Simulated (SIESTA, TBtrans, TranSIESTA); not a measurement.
# Green-function transport: Pb(111) with the stacking steps - + - + -

Aim: how much does the transmission of Pb(111) with the stacking steps - + - + - hang on the level of theory, and what does each level cost? The current runs along the third cell vector; the first and last atoms are layers of the leads.

Method: PBE, numerical atomic orbitals (DZP), PseudoDojo norm-conserving files converted to PSML; other levels are named step by step, in the first sound run; inputs show where later runs differ, in SIESTA 5.4.2, TranSIESTA 5.4.2 and TBtrans 5.4.2.

Report form: the programs' logs are mostly left out.

### 1. The starting structure

The cell holds 18 atoms: 18 Pb. Its edges and angles: a = 3.557 Å, b = 3.557 Å, c = 52.273 Å, α = 90.0°, β = 90.0°, γ = 60.0°. Regions: left electrode layer, 3 atoms (3 Pb); scattering region, 12 atoms (12 Pb); right electrode layer, 3 atoms (3 Pb). The structure's axis is c.

Coordinates:

```cif
data_structure
_symmetry_space_group_name_H-M 'P 1'
_symmetry_Int_Tables_number 1
_cell_length_a 3.5567
_cell_length_b 3.5567
_cell_length_c 52.2733
_cell_angle_alpha 90.000
_cell_angle_beta 90.000
_cell_angle_gamma 60.000
_cell_volume 572.69
loop_
_atom_site_label
_atom_site_type_symbol
_atom_site_fract_x
_atom_site_fract_y
_atom_site_fract_z
_atom_site_occupancy
Pb1 Pb 0.00000 0.00000 0.02778 1
Pb2 Pb 0.33333 0.33333 0.08333 1
Pb3 Pb 0.66667 0.66667 0.13889 1
Pb4 Pb 0.00000 0.00000 0.19444 1
Pb5 Pb 0.33333 0.33333 0.25000 1
Pb6 Pb 0.66667 0.66667 0.30556 1
Pb7 Pb 0.33333 0.33333 0.36111 1
Pb8 Pb 0.66667 0.66667 0.41667 1
Pb9 Pb 0.33333 0.33333 0.47222 1
Pb10 Pb 0.66667 0.66667 0.52778 1
Pb11 Pb 0.33333 0.33333 0.58333 1
Pb12 Pb 0.66667 0.66667 0.63889 1
Pb13 Pb 0.00000 0.00000 0.69444 1
Pb14 Pb 0.33333 0.33333 0.75000 1
Pb15 Pb 0.66667 0.66667 0.80556 1
Pb16 Pb 0.00000 0.00000 0.86111 1
Pb17 Pb 0.33333 0.33333 0.91667 1
Pb18 Pb 0.66667 0.66667 0.97222 1
```

### 2. The electrode

First the electrode alone: a periodic run of one principal layer, saved for the self-energies. Its Fermi level is the reference for all that follows.

Contents of ELEC.fdf:

```
SystemLabel ELEC
NumberOfAtoms 3
NumberOfSpecies 1
%block ChemicalSpeciesLabel
  1 82 Pb
%endblock ChemicalSpeciesLabel
LatticeConstant 1.0 Ang
%block LatticeVectors
  3.556747 0.000000 0.000000
  1.778374 3.080233 0.000000
  0.000000 0.000000 8.712216
%endblock LatticeVectors
AtomicCoordinatesFormat Ang
%block AtomicCoordinatesAndAtomicSpecies
  0.000000 0.000000 1.452036 1
  1.778374 1.026744 4.356108 1
  3.556747 2.053489 7.260180 1
%endblock AtomicCoordinatesAndAtomicSpecies
XC.Functional GGA
XC.Authors PBE
PAO.BasisSize DZP
PAO.EnergyShift 0.01 Ry
PAO.SplitNorm 0.15
Mesh.Cutoff 250 Ry
ElectronicTemperature 300 K
Spin non-polarized
MaxSCFIterations 200
SCF.MustConverge true
SCF.DM.Tolerance 0.0001
SCF.H.Tolerance 0.001 eV
SCF.Mixer.Method Pulay
SCF.Mixer.Weight 0.05
SCF.Mixer.History 10
WriteMullikenPop 1
%block kgrid.MonkhorstPack
  8 0 0 0.0
  0 8 0 0.0
  0 0 12 0.0
%endblock kgrid.MonkhorstPack
Diag.ParallelOverK true
TS.HS.Save true
```

Started as:

```bash
> OMP_NUM_THREADS=1 mpirun -n 2 siesta ELEC.fdf > dzp.lead.out
```

The job ended after 10 s (2 MPI ranks of Intel Xeon Platinum 8375C at 2.90GHz (Ice Lake), shared host; peak memory 0.39 GiB).

Numbers from this step:

* free energy: -5743.1928 eV
* Fermi energy: -3.184 eV
* orbitals: 54
* largest coupling past the next principal layer: 0 eV

SIESTA lists orbital radii in bohr. The longest on the lead's atoms, 7.64 bohr, is 4.04 Å, so two such orbitals overlap up to 8.09 Å; the nearest atoms of layers two apart are 11.80 Å apart. The projectors of the pseudopotentials let the Hamiltonian reach a little farther than the overlap.

A principal layer may touch only the next one. The stored Hamiltonian has no element past the next layer.

### 3. The junction at zero bias, case PBE, DZP

This step: PBE, numerical atomic orbitals (DZP), PseudoDojo norm-conserving files converted to PSML; open system by non-equilibrium Green functions (TranSIESTA 5.4.2).

Now the junction itself. A periodic cycle gives a start, then the density is found from Green functions with open boundaries, summed on a complex contour that starts below the deepest valence shell.

Contents of DEV.fdf:

```
SystemLabel DEV
NumberOfAtoms 18
NumberOfSpecies 1
%block ChemicalSpeciesLabel
  1 82 Pb
%endblock ChemicalSpeciesLabel
LatticeConstant 1.0 Ang
%block LatticeVectors
  3.556747 0.000000 0.000000
  1.778374 3.080233 0.000000
  0.000000 0.000000 52.273293
%endblock LatticeVectors
AtomicCoordinatesFormat Ang
%block AtomicCoordinatesAndAtomicSpecies
  0.000000 0.000000 1.452036 1
  1.778374 1.026744 4.356108 1
  3.556747 2.053489 7.260180 1
  0.000000 0.000000 10.164251 1
  1.778374 1.026744 13.068323 1
  3.556747 2.053489 15.972395 1
  1.778374 1.026744 18.876467 1
  3.556747 2.053489 21.780539 1
  1.778374 1.026744 24.684611 1
  3.556747 2.053489 27.588683 1
  1.778374 1.026744 30.492754 1
  3.556747 2.053489 33.396826 1
  0.000000 0.000000 36.300898 1
  1.778374 1.026744 39.204970 1
  3.556747 2.053489 42.109042 1
  0.000000 0.000000 45.013114 1
  1.778374 1.026744 47.917186 1
  3.556747 2.053489 50.821257 1
%endblock AtomicCoordinatesAndAtomicSpecies
XC.Functional GGA
XC.Authors PBE
PAO.BasisSize DZP
PAO.EnergyShift 0.01 Ry
PAO.SplitNorm 0.15
Mesh.Cutoff 250 Ry
ElectronicTemperature 300 K
Spin non-polarized
MaxSCFIterations 200
SCF.MustConverge true
SCF.DM.Tolerance 0.002
SCF.H.Tolerance 0.03 eV
TS.SCF.DM.Tolerance 0.0001
TS.SCF.H.Tolerance 2.205e-04 Ry
SCF.Mixer.Method Pulay
SCF.Mixer.Weight 0.05
SCF.Mixer.History 10
WriteMullikenPop 1
%block kgrid.MonkhorstPack
  8 0 0 0.0
  0 8 0 0.0
  0 0 2 0.0
%endblock kgrid.MonkhorstPack
%block TS.Elecs
  Left
  Right
%endblock TS.Elecs
%block TS.Elec.Left
  HS ELEC.TSHS
  chemical-potential Left
  semi-inf-direction -A3
  electrode-position 1
  bulk true
  Eta 0.0001 eV
  Out-of-core true
  tbt.Out-of-core false
%endblock TS.Elec.Left
%block TS.Elec.Right
  HS ELEC.TSHS
  chemical-potential Right
  semi-inf-direction +A3
  electrode-position end -1
  bulk true
  Eta 0.0001 eV
  Out-of-core true
  tbt.Out-of-core false
%endblock TS.Elec.Right
%block TS.ChemPots
  Left
  Right
%endblock TS.ChemPots
%block TS.ChemPot.Left
  mu V/2
  contour.eq
    begin
      C-Left
      T-Left
    end
%endblock TS.ChemPot.Left
%block TS.Contour.C-Left
  part circle
  from -40.0 eV + V/2 to -10 kT + V/2
  points 25
  method g-legendre
%endblock TS.Contour.C-Left
%block TS.Contour.T-Left
  part tail
  from prev to inf
  points 10
  method g-fermi
%endblock TS.Contour.T-Left
%block TS.ChemPot.Right
  mu -V/2
  contour.eq
    begin
      C-Right
      T-Right
    end
%endblock TS.ChemPot.Right
%block TS.Contour.C-Right
  part circle
  from -40.0 eV - V/2 to -10 kT - V/2
  points 25
  method g-legendre
%endblock TS.Contour.C-Right
%block TS.Contour.T-Right
  part tail
  from prev to inf
  points 10
  method g-fermi
%endblock TS.Contour.T-Right
TS.Elecs.Neglect.Principal true
TS.Contours.Eq.Pole 2.5 eV
%block TS.Contours.nEq
  neq
%endblock TS.Contours.nEq
%block TS.Contour.nEq.neq
  part line
  from -|V|/2 - 5 kT to |V|/2 + 5 kT
  delta 0.02 eV
  method mid-rule
%endblock TS.Contour.nEq.neq
Diag.ParallelOverK true
SaveElectrostaticPotential true
DM.UseSaveDM true
SolutionMethod transiesta
TS.Voltage 0 eV
TS.SCF.dQ.Converge false
TS.Contours.nEq.Eta 0.005 eV
```

Started as:

```bash
> OMP_NUM_THREADS=1 mpirun -n 2 siesta DEV.fdf > dzp.scf0.out
```

It took 3.4 min on 2 MPI ranks; peak memory 0.69 GiB.

Numbers from this step:

| Quantity | Value |
| --- | --- |
| orbitals | 324 |
| excess charge of the open region | 0.00356 e |

The open region is not held to a fixed charge; it ends 0.0036 electron over neutrality, which is small.

### 4. Transmission at zero bias, case PBE, DZP

This step: PBE, numerical atomic orbitals (DZP), PseudoDojo norm-conserving files converted to PSML; open system by non-equilibrium Green functions (TBtrans 5.4.2).

With the Hamiltonian fixed, the transmission follows on an energy grid along the real axis; no further self-consistency is needed.

Contents of TBT.fdf:

```
TS.Voltage 0 eV
%block TBT.k
  14 0 0 0.0
  0 14 0 0.0
  0 0 1 0.0
%endblock TBT.k
%block TBT.Contour.line
  from -1.02 eV to 1.02 eV
  delta 0.04 eV
  method mid-rule
%endblock TBT.Contour.line
TBT.T.Bulk true
TBT.DOS.Gf true
TBT.T.Eig 0
TBT.Elecs.Eta 0.0001 eV
%include DEV.fdf
```

Started as:

```bash
> OMP_NUM_THREADS=1 mpirun -n 2 tbtrans TBT.fdf > dzp.tbt0.out
```

Elapsed: 41 s, on 2 MPI ranks; peak memory 0.17 GiB.

Numbers from this step:

```yaml
transmission_at_the_fermi_level: 1.011
open_channels_of_the_lead: 1.229
conductance: 1.009 G₀
conductance_per_area: 7.13e14 S/m²
```

One spin. Table of transmission by energy, zero at the Fermi level:

```
energy (eV)  transmission
     -1.000         0.937
     -0.920         0.938
     -0.880         0.940
     -0.800         0.902
     -0.720         0.948
     -0.640         0.848
     -0.600         0.903
     -0.520         0.931
     -0.440         0.962
     -0.400         0.976
     -0.360         0.976
     -0.320         0.959
     -0.240         0.979
     -0.160          1.02
     -0.120          1.02
     -0.040         0.950
      0.000          1.01
      0.040          1.05
      0.120          1.06
      0.160          1.05
      0.240          1.08
      0.280          1.09
      0.320          1.04
      0.360          1.05
      0.440          1.10
      0.480          1.12
      0.520          1.10
      0.600          1.06
      0.640          1.05
      0.720          1.03
      0.800          1.06
      0.880          1.08
      0.920          1.10
      1.000          1.11
```

At the mean Fermi level; k in fractions of b1, b2. Transmission by k, the first 40 of 100 rows:

```
      k1         k2    weight        t
 -0.4286   1.17e-17    0.0102   0.9704
 -0.3571   2.10e-17    0.0102    1.435
 -0.2857   2.23e-17    0.0102    1.827
 -0.2143   5.85e-18    0.0102   0.9994
 -0.1429   1.11e-17    0.0102   0.9999
-0.07143   5.57e-18    0.0102   0.9999
       0          0  0.005102   0.9999
     0.5  -1.85e-17  0.005102  1.30e-9
 -0.4286    0.07143    0.0102    0.521
 -0.3571    0.07143    0.0102   0.9959
 -0.2857    0.07143    0.0102    1.722
 -0.2143    0.07143    0.0102   0.8723
 -0.1429    0.07143    0.0102   0.9999
-0.07143    0.07143    0.0102   0.9999
       0    0.07143    0.0102   0.9999
 0.07143    0.07143    0.0102   0.9999
  0.1429    0.07143    0.0102   0.9999
  0.2143    0.07143    0.0102   0.9999
  0.2857    0.07143    0.0102   0.8723
  0.3571    0.07143    0.0102    1.722
  0.4286    0.07143    0.0102   0.9959
     0.5    0.07143    0.0102    0.521
 -0.4286     0.1429    0.0102  1.62e-8
 -0.3571     0.1429    0.0102   0.9931
 -0.2857     0.1429    0.0102   0.9984
 -0.2143     0.1429    0.0102    1.387
 -0.1429     0.1429    0.0102    0.999
-0.07143     0.1429    0.0102   0.9999
       0     0.1429    0.0102   0.9999
 0.07143     0.1429    0.0102   0.9999
  0.1429     0.1429    0.0102   0.9999
  0.2143     0.1429    0.0102   0.9999
  0.2857     0.1429    0.0102    0.999
  0.3571     0.1429    0.0102    1.387
  0.4286     0.1429    0.0102   0.9984
     0.5     0.1429    0.0102   0.9931
 -0.4286     0.2143    0.0102    1.015
 -0.3571     0.2143    0.0102    1.015
 -0.2857     0.2143    0.0102   0.6957
 -0.2143     0.2143    0.0102   0.9189
```

Mulliken DOS an atom, one spin over height of the atomic layer and energy from the Fermi level.

Ten even steps from '0' (0.174 states/eV) to '9' (0.359 states/eV), each cell a mean:
```
864433446778
765544556767
655455455656
555211255545
799999998767
766655676789
556877865567
458888885463
323333332322
322222222333
333333333345
245577554223
233333333222
123222232121
245333354245
443344334565
664555546787
565777756677
677555477654
112111121110
012599521000
011000011011
```
Columns: height of the atomic layer (Å) from 10.2 to 42.1; rows upwards: energy from the Fermi level (eV) from -1 to 1.

One spin. Table of open channels of the lead by energy, zero at the Fermi level:

```
energy (eV)  open channels of the lead
     -1.000                       1.05
     -0.920                       1.05
     -0.880                       1.05
     -0.800                       1.05
     -0.720                       1.14
     -0.640                       1.23
     -0.600                       1.23
     -0.520                       1.29
     -0.440                       1.26
     -0.360                       1.26
     -0.320                       1.26
     -0.240                       1.17
     -0.160                       1.17
     -0.120                       1.23
     -0.040                       1.23
      0.000                       1.23
      0.040                       1.29
      0.120                       1.26
      0.160                       1.26
      0.240                       1.26
      0.320                       1.26
      0.360                       1.35
      0.440                       1.38
      0.520                       1.44
      0.600                       1.38
      0.640                       1.38
      0.720                       1.32
      0.800                       1.41
      0.880                       1.47
      0.920                       1.48
      1.000                       1.54
```

One spin; device region. Density of states, device against energy, zero at the Fermi level; read off at these points:

energy (eV), density of states, device (states/eV) and a bar from the least value:
```
   -1.000       2.29 
   -0.960       2.29 
   -0.880       3.49 ##############
   -0.840       2.52 ###
   -0.800       2.48 ##
   -0.720       3.44 #############
   -0.680       3.45 #############
   -0.640       3.66 ###############
   -0.560       3.61 ###############
   -0.520       3.51 ##############
   -0.440       3.09 #########
   -0.400       3.00 ########
   -0.360       2.98 ########
   -0.280       2.80 ######
   -0.240       2.59 ###
   -0.200       2.53 ###
   -0.120       2.99 ########
   -0.080       2.73 #####
   -0.040       3.50 ##############
    0.000       3.10 #########
    0.040       2.87 #######
    0.080       2.76 #####
    0.120       2.69 #####
    0.200       2.90 #######
    0.240       2.70 #####
    0.280       2.79 ######
    0.320       3.96 ###################
    0.360       3.63 ###############
    0.400       3.74 ################
    0.440       3.42 #############
    0.520       3.89 ##################
    0.560       3.43 #############
    0.600       4.94 ##############################
    0.640       3.16 ##########
    0.680       2.79 ######
    0.720       3.23 ###########
    0.800       3.13 ##########
    0.840       3.07 #########
    0.880       3.22 ###########
    0.920       4.11 #####################
    0.960       3.27 ###########
    1.000       3.22 ##########
```

The conductance is 1.01 G0. By hand: With G0 = 2e²/h = 77.48 µS, G = 1.01 × 77.48 µS = 78.2 µS, a resistance of 12.8 kΩ a cell. Per area that is a resistance of 0.00140 Ω µm², or 0.269 fΩ m² once the contact resistance of the lead's 1.248 channels (thermal mean) is taken off.

### 5. Self-consistent junction, 0 V, case basis SZP

This step: PBE, numerical atomic orbitals (SZP), PseudoDojo norm-conserving files converted to PSML; open system by non-equilibrium Green functions (TranSIESTA 5.4.2).

Changed here: basis SZP. A smaller basis is cheaper as a rule and a larger one more complete; the conductance shows what that is worth. The electrode was run again at this level first.

Edit DEV.fdf of step 3 so:

```diff
@@ -35,3 +35,3 @@
 XC.Authors PBE
-PAO.BasisSize DZP
+PAO.BasisSize SZP
 PAO.EnergyShift 0.01 Ry
```

Started as:

```bash
> OMP_NUM_THREADS=1 mpirun -n 2 siesta DEV.fdf > szp.scf0.out
```

Run time: 1.8 min. Hardware: 2 MPI ranks; peak memory 0.61 GiB.

The open region is not held to a fixed charge; it ends 0.0033 electron over neutrality, which is small.

### 6. Transmission at zero bias, case basis SZP

This step: PBE, numerical atomic orbitals (SZP), PseudoDojo norm-conserving files converted to PSML; open system by non-equilibrium Green functions (TBtrans 5.4.2).

TBT.fdf is that of step 4.

Started as:

```bash
> OMP_NUM_THREADS=1 mpirun -n 2 tbtrans TBT.fdf > szp.tbt0.out
```

The job ended after 23 s (2 MPI ranks; peak memory 0.18 GiB).

One spin. The transmission by energy, zero at the Fermi level:

energy (eV), transmission and a bar from the least value:
```
   -1.000       0.94 #########
   -0.920       0.94 #########
   -0.880       0.94 #########
   -0.800       0.91 #####
   -0.720       0.95 ##########
   -0.640       0.86 
   -0.600       0.92 ######
   -0.560       0.96 ##########
   -0.520       0.93 ########
   -0.440       0.97 ############
   -0.400       0.98 #############
   -0.360       0.98 #############
   -0.320       0.96 ###########
   -0.240       0.98 ##############
   -0.160       1.03 ###################
   -0.120       1.02 ##################
   -0.040       0.95 ##########
    0.000       1.02 ##################
    0.040       1.05 #####################
    0.120       1.06 #######################
    0.160       1.06 ######################
    0.240       1.09 ##########################
    0.280       1.09 ##########################
    0.320       1.04 ####################
    0.360       1.05 #####################
    0.440       1.10 ###########################
    0.480       1.13 ##############################
    0.520       1.10 ###########################
    0.600       1.07 #######################
    0.640       1.06 ######################
    0.720       1.03 ###################
    0.800       1.06 ######################
    0.880       1.08 ########################
    0.920       1.10 ###########################
    1.000       1.11 ############################
```

The conductance is 1.01 G0, 0.54 % over that of the case PBE, DZP. Per area that is a resistance of 0.00139 Ω µm², or 0.261 fΩ m² once the contact resistance of the lead's 1.248 channels (thermal mean) is taken off.

### 7. Self-consistent junction, 0 V, case functional LDA

This step: LDA, numerical atomic orbitals (DZP), PseudoDojo norm-conserving files converted to PSML; open system by non-equilibrium Green functions (TranSIESTA 5.4.2).

Changed here: functional LDA. The functional moves the levels of the channel against the Fermi level. The electrode was run again at this level first.

Edit DEV.fdf of step 5 so:

```diff
@@ -33,5 +33,5 @@
 %endblock AtomicCoordinatesAndAtomicSpecies
-XC.Functional GGA
-XC.Authors PBE
-PAO.BasisSize SZP
+XC.Functional LDA
+XC.Authors PW92
+PAO.BasisSize DZP
 PAO.EnergyShift 0.01 Ry
```

Started as:

```bash
> OMP_NUM_THREADS=1 mpirun -n 2 siesta DEV.fdf > lda.scf0.out
```

It took 2.6 min on 2 MPI ranks; peak memory 0.68 GiB.

The open region is not held to a fixed charge; it ends 0.0025 electron over neutrality, which is small.

### 8. T(E) at 0 V, case functional LDA

This step: LDA, numerical atomic orbitals (DZP), PseudoDojo norm-conserving files converted to PSML; open system by non-equilibrium Green functions (TBtrans 5.4.2).

TBT.fdf is that of step 6.

Started as:

```bash
> OMP_NUM_THREADS=1 mpirun -n 2 tbtrans TBT.fdf > lda.tbt0.out
```

Elapsed: 41 s, on 2 MPI ranks; peak memory 0.19 GiB.

One spin. The transmission by energy, zero at the Fermi level:

```
energy (eV)  transmission
     -1.000         0.928
     -0.960         0.934
     -0.880         0.937
     -0.840         0.915
     -0.800         0.889
     -0.720         0.905
     -0.680         0.894
     -0.640         0.810
     -0.560         0.921
     -0.520         0.929
     -0.440         0.957
     -0.400         0.973
     -0.360         0.973
     -0.280         0.932
     -0.240         0.976
     -0.200          1.00
     -0.120          1.03
     -0.080         0.994
     -0.040         0.947
      0.000         0.994
      0.040          1.03
      0.080          1.05
      0.120          1.05
      0.200          1.06
      0.240          1.08
      0.280          1.08
      0.360          1.02
      0.400          1.05
      0.440          1.09
      0.480          1.11
      0.520          1.10
      0.560          1.08
      0.640          1.02
      0.680          1.01
      0.720          1.03
      0.800          1.04
      0.840          1.05
      0.880          1.06
      0.960          1.10
      1.000          1.10
```

The conductance is 0.998 G0, 1.1 % under that of the case PBE, DZP. Per area that is a resistance of 0.00142 Ω µm², or 0.281 fΩ m² once the contact resistance of the lead's 1.245 channels (thermal mean) is taken off.

(Part 1 of 2 ends here.)

[Logs are printed without paths, hosts, clocks, repeated set-up lines and the standing remarks that a program may print on its own settings, such as how far it seeks lower states.]

[Hosts, paths, dates, database ids (printed as entryN), source tags and the programs' standing remarks are cut or masked in the printed files.]
